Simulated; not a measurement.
## (CH2)4 chain with direct metal-carbon ends, between Au (111) faces with adatoms

Wanted: the relaxed junction, T(E), conductance and thermopower.

Program: an electronic-structure code. Level of theory: DFT PBE, plane waves, PAW; relaxation of a junction, electrodes held but for their tips, in the first sound run; inputs show where later runs differ. Results are calculated unless marked as measured.

**1. Set-up**

The cell holds 59 atoms: 47 Au, 4 C and 8 H. Its edges and angles: a = 8.825 Å, b = 8.825 Å, c = 21.343 Å, α = 90.0°, β = 90.0°, γ = 60.0°. Electrodes: Au (111) 3x3 face with an adatom; the apex atoms were set 7.269 Å apart; the free molecule is CCCC. Regions: lower lead, 28 atoms (28 Au); bridge, 12 atoms (4 C and 8 H); upper lead, 19 atoms (19 Au). The structure is stacked along c, and the current runs across the ab planes.

**2. Relaxation of the scattering region**

The bridge and the electrodes' tips relax, while 45 atoms stay at the lead's spacing, so that the ends still repeat as a lead.

input.yaml

```yaml
crystal:
  lattice:
    - [8.8246926292, 0.0, 0.0]
    - [4.4123463146, 7.6424079975, 0.0]
    - [0.0, 0.0, 21.3432554755]
  atoms:
    - { symbol: Au, position: [0.833333333, 0.833333333, 0.0] }
    - { symbol: Au, position: [0.833333333, 0.166666667, 0.0] }
    - { symbol: Au, position: [0.833333333, 0.5, 0.0] }
    - { symbol: Au, position: [0.166666667, 0.833333333, 0.0] }
    - { symbol: Au, position: [0.166666667, 0.166666667, 0.0] }
    - { symbol: Au, position: [0.166666667, 0.5, 0.0] }
    - { symbol: Au, position: [0.5, 0.833333333, 0.0] }
    - { symbol: Au, position: [0.5, 0.166666667, 0.0] }
    - { symbol: Au, position: [0.5, 0.5, 0.0] }
    - { symbol: Au, position: [0.944444444, 0.944444444, 0.112530964] }
    - { symbol: Au, position: [0.944444444, 0.277777778, 0.112530964] }
    - { symbol: Au, position: [0.944444444, 0.611111111, 0.112530964] }
    - { symbol: Au, position: [0.277777778, 0.944444444, 0.112530964] }
    - { symbol: Au, position: [0.277777778, 0.277777778, 0.112530964] }
    - { symbol: Au, position: [0.277777778, 0.611111111, 0.112530964] }
    - { symbol: Au, position: [0.611111111, 0.944444444, 0.112530964] }
    - { symbol: Au, position: [0.611111111, 0.277777778, 0.112530964] }
    - { symbol: Au, position: [0.611111111, 0.611111111, 0.112530964] }
    - { symbol: Au, position: [0.055555556, 0.055555556, 0.225061929] }
    - { symbol: Au, position: [0.055555556, 0.388888889, 0.225061929] }
    - { symbol: Au, position: [0.055555556, 0.722222222, 0.225061929] }
    - { symbol: Au, position: [0.388888889, 0.055555556, 0.225061929] }
    - { symbol: Au, position: [0.388888889, 0.388888889, 0.225061929] }
    - { symbol: Au, position: [0.388888889, 0.722222222, 0.225061929] }
    - { symbol: Au, position: [0.722222222, 0.055555556, 0.225061929] }
    - { symbol: Au, position: [0.722222222, 0.388888889, 0.225061929] }
    - { symbol: Au, position: [0.722222222, 0.722222222, 0.225061929] }
    - { symbol: Au, position: [0.5, 0.5, 0.329715725] }
    - { symbol: C, position: [0.40797694, 0.49999997, 0.417692918] }
    - { symbol: C, position: [0.532636239, 0.499999839, 0.466861343] }
    - { symbol: C, position: [0.467363687, 0.499999781, 0.533138644] }
    - { symbol: C, position: [0.592022931, 0.499999906, 0.582307048] }
    - { symbol: H, position: [0.394210184, 0.383889426, 0.422192009] }
    - { symbol: H, position: [0.278099554, 0.616110381, 0.422192114] }
    - { symbol: H, position: [0.662255912, 0.384543266, 0.460116791] }
    - { symbol: H, position: [0.546799572, 0.615456289, 0.460116813] }
    - { symbol: H, position: [0.453200577, 0.384543188, 0.539883179] }
    - { symbol: H, position: [0.337743923, 0.615456241, 0.539883189] }
    - { symbol: H, position: [0.721900332, 0.383889564, 0.577807884] }
    - { symbol: H, position: [0.60578979, 0.616110364, 0.577807842] }
    - { symbol: Au, position: [0.5, 0.5, 0.670284275] }
    - { symbol: Au, position: [0.277777778, 0.277777778, 0.774938071] }
    - { symbol: Au, position: [0.277777778, 0.611111111, 0.774938071] }
    - { symbol: Au, position: [0.277777778, 0.944444444, 0.774938071] }
    - { symbol: Au, position: [0.611111111, 0.277777778, 0.774938071] }
    - { symbol: Au, position: [0.611111111, 0.611111111, 0.774938071] }
    - { symbol: Au, position: [0.611111111, 0.944444444, 0.774938071] }
    - { symbol: Au, position: [0.944444444, 0.277777778, 0.774938071] }
    - { symbol: Au, position: [0.944444444, 0.611111111, 0.774938071] }
    - { symbol: Au, position: [0.944444444, 0.944444444, 0.774938071] }
    - { symbol: Au, position: [0.388888889, 0.388888889, 0.887469036] }
    - { symbol: Au, position: [0.388888889, 0.722222222, 0.887469036] }
    - { symbol: Au, position: [0.388888889, 0.055555556, 0.887469036] }
    - { symbol: Au, position: [0.722222222, 0.388888889, 0.887469036] }
    - { symbol: Au, position: [0.722222222, 0.722222222, 0.887469036] }
    - { symbol: Au, position: [0.722222222, 0.055555556, 0.887469036] }
    - { symbol: Au, position: [0.055555556, 0.388888889, 0.887469036] }
    - { symbol: Au, position: [0.055555556, 0.722222222, 0.887469036] }
    - { symbol: Au, position: [0.055555556, 0.055555556, 0.887469036] }
kpoints:
  mp_grid: { grid: [2, 2, 1] }
scf:
  occupations: { method: fermi_dirac, width: 0.1 }
hamiltonian:
  xc: pbe
relax:
  constraints:
    - { sites: [0, 1, 2, 3, 4, 5, 6, 7, 8, 9, 10, 11, 12, 13, 14, 15, 16, 17, 18, 19, 20, 21, 22, 23, 24, 25, 26, 41, 42, 43, 44, 45, 46, 47, 48, 49, 50, 51, 52, 53, 54, 55, 56, 57, 58] }
  f_tol: 0.05
  max_steps: 35
```

Launch:

```bash
$ dft run input.yaml --threads 16 --pin off --max-ram 32768MiB --backend cpu --events-out ev --progress --plain --runs-dir out
```

Numbers of over 12 decimals in the logs are rounded to 6 here.

The log of the run:

```text
Warning: the atoms were moved onto the symmetric positions of the space group found under crystal.symmetry.tolerance 1.0e-5 (fractional; no operation is sought that the atoms, as they stand in a round, miss by more than twice it, and no atom is moved by as much as it), and the run uses the moved positions. Before a round's move an operation carried an atom to 4.65e-6 Å from where it should land, the largest such dist [...]
Engine: dft, aarch64-unknown-linux-gnu
Pseudopotentials: kind: paw
Pseudopotential: Au, paw, valence charge 19, recommended cutoff 420 eV (normal), Au.paw
Pseudopotential: C, paw, valence charge 4, recommended cutoff 420 eV (normal), C.paw
Pseudopotential: H, paw, valence charge 1, recommended cutoff 420 eV (normal), H.paw
Functional definition: PBE
  parameter kappa = 0.804
  parameter beta = 0.066725
  exchange = pbe_x(kappa = kappa, mu = beta*pi^2/3)
  correlation = pbe_c(beta = beta)
Crystal: 59 atoms, lattice volume = 1439.430 Å³
Basis set: ecut = 420 eV, 28097 PW (Γ), exchange–correlation on 120×120×288 points (8 copies of the dense FFT grid, shifted against one another)
Bands: 551, of which v1, the nominal top of the filled ones, is band 459 counted from 1 (458 counted from 0)
Symmetry: 2 space group operations
Space group: P-1 (ITA 2), of the structure as read, at distance tolerance 1.1e-4 Å
k-points: 4
Non-local potential: Au, projectors of the file, l = 0: 3, l = 1: 2, l = 2: 2, l = 3: 1
Non-local potential: C, projectors of the file, l = 0: 2, l = 1: 2, l = 2: 1
Non-local potential: H, projectors of the file, l = 0: 2, l = 1: 1
PAW form: soft (Blöchl's): semilocal exchange-correlation on the pseudo side does not see the compensation charge
PAW one-centre angular grid: Au, 590 points (default); XC on 64 Gauss nodes
PAW one-centre angular grid: C, 110 points (default); XC on 64 Gauss nodes
PAW one-centre angular grid: H, 110 points (default); XC on 64 Gauss nodes
Initial density: superposition of atomic densities (neutral atoms: chi_scale 0, normalization atom), corrected by the library's trained network
Initial wavefunctions: pseudopotential atomic-orbital guess
Functional: x = pbe(κ = 0.804, μ = 0.219515), c = pbe(β = 0.066725)
SCF iter   1: F=—  HF=-619141.893571 eV  |F-HF|=—  |Δ(HF+E_count)|=         —  Δρ=3.53e-3  dr2=1.97e0  ethr=1.77e-3  ⟨swp⟩=6.0  Hψ=8301  notcnv=0  defer=113
preconditioner: auto → LDOS  [metal: Δε(μ)=0.024 eV  Ē_g=8.950 eV  σ=0.100 eV  W_gap=0.06  n_scr=412 (ndim 8)  ℏωp=22.8 eV  f_vac=0.332  D(μ)=33.75/eV (n_scr^D=210)  β→1.0]
SCF iter   2: F=—  HF=-619141.828465 eV  |F-HF|=—  |Δ(HF+E_count)|=   6.51e-2  Δρ=2.84e-3  dr2=1.91e-1  ethr=2.14e-4  ⟨swp⟩=2.0  Hψ=3690  notcnv=0  defer=260
SCF iter   3: F=—  HF=-619141.797318 eV  |F-HF|=—  |Δ(HF+E_count)|=   3.11e-2  Δρ=1.14e-3  dr2=8.16e-2  ethr=2.08e-5  ⟨swp⟩=2.0  Hψ=3113  notcnv=0  defer=260
SCF iter   4: F=—  HF=-619141.787865 eV  |F-HF|=—  |Δ(HF+E_count)|=   9.45e-3  Δρ=3.97e-4  dr2=1.76e-2  ethr=8.89e-6  ⟨swp⟩=2.0  Hψ=2965  notcnv=0  defer=253
SCF iter   5: F=—  HF=-619141.789207 eV  |F-HF|=—  |Δ(HF+E_count)|=   1.34e-3  Δρ=1.04e-4  dr2=1.29e-3  ethr=1.92e-6  ⟨swp⟩=2.0  Hψ=3012  notcnv=0  defer=253
SCF iter   6: F=—  HF=-619141.789073 eV  |F-HF|=—  |Δ(HF+E_count)|=   1.34e-4  Δρ=3.57e-5  dr2=9.69e-5  ethr=1.41e-7  ⟨swp⟩=2.0  Hψ=2980  notcnv=0  defer=253
SCF iter   7: F=-619141.789055 eV  HF=-619141.789063 eV  |F-HF|=8.33e-6  |Δ(HF+E_count)|=   1.02e-5  Δρ=1.33e-5  dr2=9.62e-6  ethr=6.82e-9  ⟨swp⟩=4.0  Hψ=5677  notcnv=0
SCF 1 converged in 7 iterations: F = -619141.789055 eV  dr2 = 9.62e-6
  greatest PAW one-centre occupation: 1.000 electrons in one spin orbital (limit 2), on the Au atom at site 4 (counted from 0), in its partial waves of l = 0
relax step   1: F+E_penalty+E_count = -619141.78905479 eV  Δ(F+E_penalty+E_count) = +0.000e0 eV  max|allowed force component| = 7.966e-1 eV/Å  Δτ_max = 0.0000 Å  (7 SCF iters, dr2 threshold 6.25e-5 eV, accepted)
Initial density: handed on by an earlier stage of this run
Initial wavefunctions: those handed on with the density
iter 1 solved again at ethr=1.04e-5 eV; its pass at ethr=3.10e-3 eV (dr2=9.57e-2 eV) is discarded
SCF iter   1: F=—  HF=-619141.864231 eV  |F-HF|=—  |Δ(HF+E_count)|=         —  Δρ=3.35e-3  dr2=8.83e-2  ethr=1.04e-5  ⟨swp⟩=2.0  Hψ=7397  notcnv=0  defer=267
preconditioner: auto → LDOS  [metal: Δε(μ)=0.095 eV  Ē_g=9.039 eV  σ=0.100 eV  W_gap=0.23  n_scr=412 (ndim 8)  ℏωp=22.8 eV  f_vac=0.333  D(μ)=30.67/eV (n_scr^D=186)  β→1.0]
SCF iter   2: F=—  HF=-619141.854898 eV  |F-HF|=—  |Δ(HF+E_count)|=   9.33e-3  Δρ=1.28e-3  dr2=3.35e-2  ethr=9.63e-6  ⟨swp⟩=3.0  Hψ=4018  notcnv=0  defer=267
SCF iter   3: F=—  HF=-619141.847355 eV  |F-HF|=—  |Δ(HF+E_count)|=   7.54e-3  Δρ=3.67e-4  dr2=3.28e-3  ethr=3.65e-6  ⟨swp⟩=3.0  Hψ=3963  notcnv=0  defer=267
SCF iter   4: F=—  HF=-619141.846487 eV  |F-HF|=—  |Δ(HF+E_count)|=   8.68e-4  Δρ=7.16e-5  dr2=1.08e-4  ethr=3.57e-7  ⟨swp⟩=2.0  Hψ=3281  notcnv=0  defer=267
SCF iter   5: F=-619141.846465 eV  HF=-619141.846472 eV  |F-HF|=7.04e-6  |Δ(HF+E_count)|=   1.50e-5  Δρ=1.92e-5  dr2=9.96e-6  ethr=4.33e-9  ⟨swp⟩=2.8  Hψ=8494  notcnv=0
SCF 2 converged in 5 iterations: F = -619141.846465 eV  dr2 = 9.96e-6
relax step   2: F+E_penalty+E_count = -619141.84646512 eV  Δ(F+E_penalty+E_count) = -5.741e-2 eV  max|allowed force component| = 5.680e-1 eV/Å  Δτ_max = 0.0767 Å  (5 SCF iters, dr2 threshold 3.97e-5 eV, accepted)
SCF iter   1: F=—  HF=-619141.858958 eV  |F-HF|=—  |Δ(HF+E_count)|=         —  Δρ=1.24e-3  dr2=2.32e-2  ethr=8.95e-6  ⟨swp⟩=4.5  Hψ=4854  notcnv=0  defer=266
preconditioner: auto → LDOS  [metal: Δε(μ)=0.100 eV  Ē_g=9.030 eV  σ=0.100 eV  W_gap=0.23  n_scr=412 (ndim 8)  ℏωp=22.8 eV  f_vac=0.333  D(μ)=30.66/eV (n_scr^D=186)  β→1.0]
SCF iter   2: F=—  HF=-619141.856167 eV  |F-HF|=—  |Δ(HF+E_count)|=   2.79e-3  Δρ=5.10e-4  dr2=6.41e-3  ethr=2.53e-6  ⟨swp⟩=3.0  Hψ=3645  notcnv=0  defer=266
SCF iter   3: F=—  HF=-619141.857478 eV  |F-HF|=—  |Δ(HF+E_count)|=   1.31e-3  Δρ=1.19e-4  dr2=2.72e-4  ethr=7.00e-7  ⟨swp⟩=3.0  Hψ=3262  notcnv=0  defer=266
SCF iter   4: F=-619141.857397 eV  HF=-619141.857402 eV  |F-HF|=5.55e-6  |Δ(HF+E_count)|=   7.57e-5  Δρ=2.60e-5  dr2=9.20e-6  ethr=2.20e-9  ⟨swp⟩=3.0  Hψ=8179  notcnv=0
SCF 3 converged in 4 iterations: F = -619141.857397 eV  dr2 = 9.20e-6
relax step   3: F+E_penalty+E_count = -619141.85739651 eV  Δ(F+E_penalty+E_count) = -1.093e-2 eV  max|allowed force component| = 3.414e-1 eV/Å  Δτ_max = 0.0201 Å  (4 SCF iters, dr2 threshold 2.02e-5 eV, accepted)
[...]
E sigma→0 (E₀):  -619141.372345 eV
Entropy (-TS):   -0.976769 eV (-16.555 meV/atom)
Fermi energy:    9.647743 eV
--- Per-component energies (eV) ---
  E_band       = -19152.925717
  E_kinetic    = 28857.812241
  E_local      = -677005.515316  (includes V_loc(G=0)·N_el)
  E_nonlocal   = 3616.781422
  E_hartree    = 327818.767025
  E_xc         = -10949.553106
  E_vxc        = -13222.558200  (∫ρ·V_xc dr)
  E_paw        = -456622.092120  (= ΣΔE_a)
  E_vpaw       = -17037.035339  (= ΣTr[D̂ρ^β])
  E_aug_tail   = 0.054527  (compensation charges beyond the density's cutoff)
  E_ewald      = 165142.861368
  E_smearing   = -0.976769  (= −TS)
  E_closure    = -0.000000  (closes the sum)
  Σ components = -619141.860730   (vs F -619141.860730, Δ=0.00e0)
--- Forces (eV/Å), atoms counted from 1 ---
  atom   1  Au    -0.01811823     0.00344569    -0.00816230
  atom   2  Au    -0.01130434     0.01273200     0.00422887
  atom   3  Au    -0.00324485     0.00324958     0.01093243
  atom   4  Au     0.01130434    -0.01273200    -0.00422887
  atom   5  Au     0.01811823    -0.00344569     0.00816230
  atom   6  Au     0.00324485    -0.00324958    -0.01093243
  atom   7  Au     0.00612399     0.01082599     0.00646088
  atom   8  Au    -0.00612399    -0.01082599    -0.00646088
  atom   9  Au     0.00000000     0.00000000     0.00000000
  atom  10  Au    -0.00395108     0.00017417    -0.26327714
  atom  11  Au    -0.04053463     0.01878435    -0.23350880
  atom  12  Au    -0.00390145     0.00860221    -0.25329184
  atom  13  Au    -0.00562008    -0.05451772    -0.20946717
  atom  14  Au     0.05785127     0.03527874    -0.18815633
  atom  15  Au     0.01631417    -0.00895493    -0.30006748
  atom  16  Au     0.01048858    -0.00846192    -0.23788308
  atom  17  Au     0.00148156     0.01722258    -0.29733388
  atom  18  Au    -0.01482229    -0.00962640    -0.29839206
  atom  19  Au     0.00767898    -0.00090915     0.10545898
  atom  20  Au    -0.00035288    -0.00704722     0.11037836
  atom  21  Au    -0.11398570     0.06776599     0.10622028
  atom  22  Au    -0.00690903     0.00013231     0.11395914
  atom  23  Au    -0.31372846    -0.20146347     0.04737126
  atom  24  Au     0.07419381     0.28019265     0.12975319
  atom  25  Au     0.00133180    -0.10853925     0.13608280
  atom  26  Au     0.23215656    -0.06640477     0.16585738
  atom  27  Au     0.05804521     0.03214152     0.15688304
  atom  28  Au     0.00130854     0.00065968    -0.00152914
  atom  29  C     -0.00162808     0.00012068     0.00246107
  atom  30  C     -0.00162647     0.00042612     0.00010539
  atom  31  C      0.00162647    -0.00042612    -0.00010539
  atom  32  C      0.00162808    -0.00012068    -0.00246107
  atom  33  H     -0.00070759    -0.00528095    -0.00182674
  atom  34  H     -0.00084355     0.00473391    -0.00235361
  atom  35  H      0.00153148     0.00442327    -0.00377241
  atom  36  H      0.00112858    -0.00467985    -0.00341800
  atom  37  H     -0.00112858     0.00467985     0.00341800
  atom  38  H     -0.00153148    -0.00442327     0.00377241
  atom  39  H      0.00084355    -0.00473391     0.00235361
  atom  40  H      0.00070759     0.00528095     0.00182674
[...]
atom  48  Au     0.11398570    -0.06776599    -0.10622028
  atom  49  Au     0.00035288     0.00704722    -0.11037836
  atom  50  Au    -0.00767898     0.00090915    -0.10545898
  atom  51  Au     0.01482229     0.00962640     0.29839206
  atom  52  Au    -0.00148156    -0.01722258     0.29733388
  atom  53  Au    -0.01048858     0.00846192     0.23788308
  atom  54  Au    -0.01631417     0.00895493     0.30006748
  atom  55  Au    -0.05785127    -0.03527874     0.18815633
  atom  56  Au     0.00562008     0.05451772     0.20946717
  atom  57  Au     0.00390145    -0.00860221     0.25329184
  atom  58  Au     0.04053463    -0.01878435     0.23350880
  atom  59  Au     0.00395108    -0.00017417     0.26327714
  max |Σ_I F_I| component: 4.44e-16 eV/Å
--- Relaxed structure (5 steps of the walk, 5 accepted, 0 SCFs on fresh bases) ---
  F+E_penalty+E_count = -619141.86072959 eV   max|allowed force component| = 5.281e-3 eV/Å
  atoms:
    - { symbol: Au, position: [0.833333333, 0.833333, -4.821943501759468e-18] }
    - { symbol: Au, position: [0.833333, 0.166667, -4.821943501759468e-18] }
    - { symbol: Au, position: [0.833333, 0.500000, -4.821943501759468e-18] }
    - { symbol: Au, position: [0.166667, 0.833333, -4.821943501759468e-18] }
    - { symbol: Au, position: [0.166666667, 0.166667, -4.821943501759468e-18] }
    - { symbol: Au, position: [0.166667, 0.500000, -4.821943501759468e-18] }
    - { symbol: Au, position: [0.500000, 0.833333, -4.821943501759468e-18] }
    - { symbol: Au, position: [0.5, 0.166667, -4.821943501759468e-18] }
    - { symbol: Au, position: [0.500000, 0.500000, -4.821943501759468e-18] }
    - { symbol: Au, position: [0.944444444, 0.944444, 0.112531] }
    - { symbol: Au, position: [0.944444, 0.277777778, 0.112531] }
    - { symbol: Au, position: [0.944444, 0.611111, 0.112531] }
    - { symbol: Au, position: [0.277778, 0.944444, 0.112531] }
    - { symbol: Au, position: [0.277778, 0.277777778, 0.112531] }
    - { symbol: Au, position: [0.277778, 0.611111, 0.112531] }
    - { symbol: Au, position: [0.611111, 0.944444, 0.112531] }
    - { symbol: Au, position: [0.611111, 0.277777778, 0.112531] }
    - { symbol: Au, position: [0.611111111, 0.611111, 0.112531] }
    - { symbol: Au, position: [0.055556, 0.055556, 0.225061929] }
    - { symbol: Au, position: [0.055556, 0.388889, 0.225061929] }
    - { symbol: Au, position: [0.055556, 0.722222222, 0.225061929] }
    - { symbol: Au, position: [0.388889, 0.055556, 0.225061929] }
    - { symbol: Au, position: [0.388889, 0.388889, 0.225061929] }
    - { symbol: Au, position: [0.388889, 0.722222222, 0.225061929] }
    - { symbol: Au, position: [0.722222, 0.055556, 0.225061929] }
    - { symbol: Au, position: [0.722222, 0.388889, 0.225061929] }
    - { symbol: Au, position: [0.722222, 0.722222222, 0.225061929] }
    - { symbol: Au, position: [0.497288, 0.497374, 0.327507] }
    - { symbol: C, position: [0.409694, 0.498744, 0.417990] }
    - { symbol: C, position: [0.534478, 0.499903, 0.466151] }
    - { symbol: C, position: [0.465522, 0.500097, 0.533849] }
    - { symbol: C, position: [0.590306, 0.501256, 0.582010] }
    - { symbol: H, position: [0.396718, 0.381396, 0.421041] }
    - { symbol: H, position: [0.278947, 0.615629, 0.420576] }
    - { symbol: H, position: [0.665568, 0.384387, 0.461532] }
    - { symbol: H, position: [0.548699, 0.616162, 0.461259] }
    - { symbol: H, position: [0.451301, 0.383838, 0.538741] }
    - { symbol: H, position: [0.334432, 0.615613, 0.538468] }
    - { symbol: H, position: [0.721053, 0.384371, 0.579424] }
    - { symbol: H, position: [0.603282, 0.618604, 0.578959] }
    - { symbol: Au, position: [0.502712, 0.502626, 0.672493] }
    - { symbol: Au, position: [0.277778, 0.277777778, 0.774938] }
    - { symbol: Au, position: [0.277778, 0.611111, 0.774938] }
    - { symbol: Au, position: [0.277778, 0.944444, 0.774938] }
    - { symbol: Au, position: [0.611111, 0.277777778, 0.774938] }
    - { symbol: Au, position: [0.611111111, 0.611111, 0.774938] }
    - { symbol: Au, position: [0.611111, 0.944444, 0.774938] }
    - { symbol: Au, position: [0.944444, 0.277777778, 0.774938] }
    - { symbol: Au, position: [0.944444, 0.611111, 0.774938] }
    - { symbol: Au, position: [0.944444444, 0.944444, 0.774938] }
    - { symbol: Au, position: [0.388889, 0.388889, 0.887469] }
    - { symbol: Au, position: [0.388889, 0.722222222, 0.887469] }
    - { symbol: Au, position: [0.388889, 0.055556, 0.887469] }
    - { symbol: Au, position: [0.722222, 0.388889, 0.887469] }
    - { symbol: Au, position: [0.722222, 0.722222222, 0.887469] }
    - { symbol: Au, position: [0.722222, 0.055556, 0.887469] }
    - { symbol: Au, position: [0.055556, 0.388889, 0.887469] }
    - { symbol: Au, position: [0.055556, 0.722222222, 0.887469] }
    - { symbol: Au, position: [0.055556, 0.055556, 0.887469] }
[key lines of the parts left out:]
SCF converged after 5 iterations
Free energy (F): -619141.860730 eV
```

It took 2.1 min on 16 threads of Arm Neoverse N1, shared host; peak memory 11 GiB.

Relaxation path:

| step | energy less that of the first step (eV) | largest force component (eV/Å) |
| --- | --- | --- |
| 1 | 0.0000 | 0.7966 |
| 2 | -0.0574 | 0.5680 |
| 3 | -0.0683 | 0.3414 |
| 4 | -0.0709 | 0.0871 |
| 5 | -0.0717 | 0.0053 |

The run keeps the 2 symmetry operations that it works with, so distortions that break them were not tested.

The atoms that moved most (Å):

| atom | dx | dy | dz | length |
| --- | --- | --- | --- | --- |
| Au28 | -0.036 | -0.020 | -0.047 | 0.062 |
| Au41 | 0.036 | 0.020 | 0.047 | 0.062 |
| H35 | 0.029 | -0.001 | 0.030 | 0.042 |
| H38 | -0.029 | 0.001 | -0.030 | 0.042 |
| H34 | 0.005 | -0.004 | -0.034 | 0.035 |
| H39 | -0.005 | 0.004 | 0.034 | 0.035 |
| H40 | -0.011 | 0.019 | 0.025 | 0.033 |
| H33 | 0.011 | -0.019 | -0.025 | 0.033 |

Numbers from this step:

| Item | Value |
| --- | --- |
| energy at zero smearing | -619141.3723 eV |

The largest force component on a free atom ends at 0.005 eV/Å, under the limit of 0.05. The apex atoms end 7.36 Å apart, and their nearest bridge atoms lie at 2.08 Å (Au–C) and 2.08 Å (Au–C).

(Continued in part 2 of 3.)

[Logs are printed without paths, hosts, clocks, repeated set-up lines and the standing remarks that a program may print on its own settings, such as how far it seeks lower states.]

[Hosts, paths, dates, database ids (printed as entryN), source tags and the programs' standing remarks are cut or masked in the printed files.]
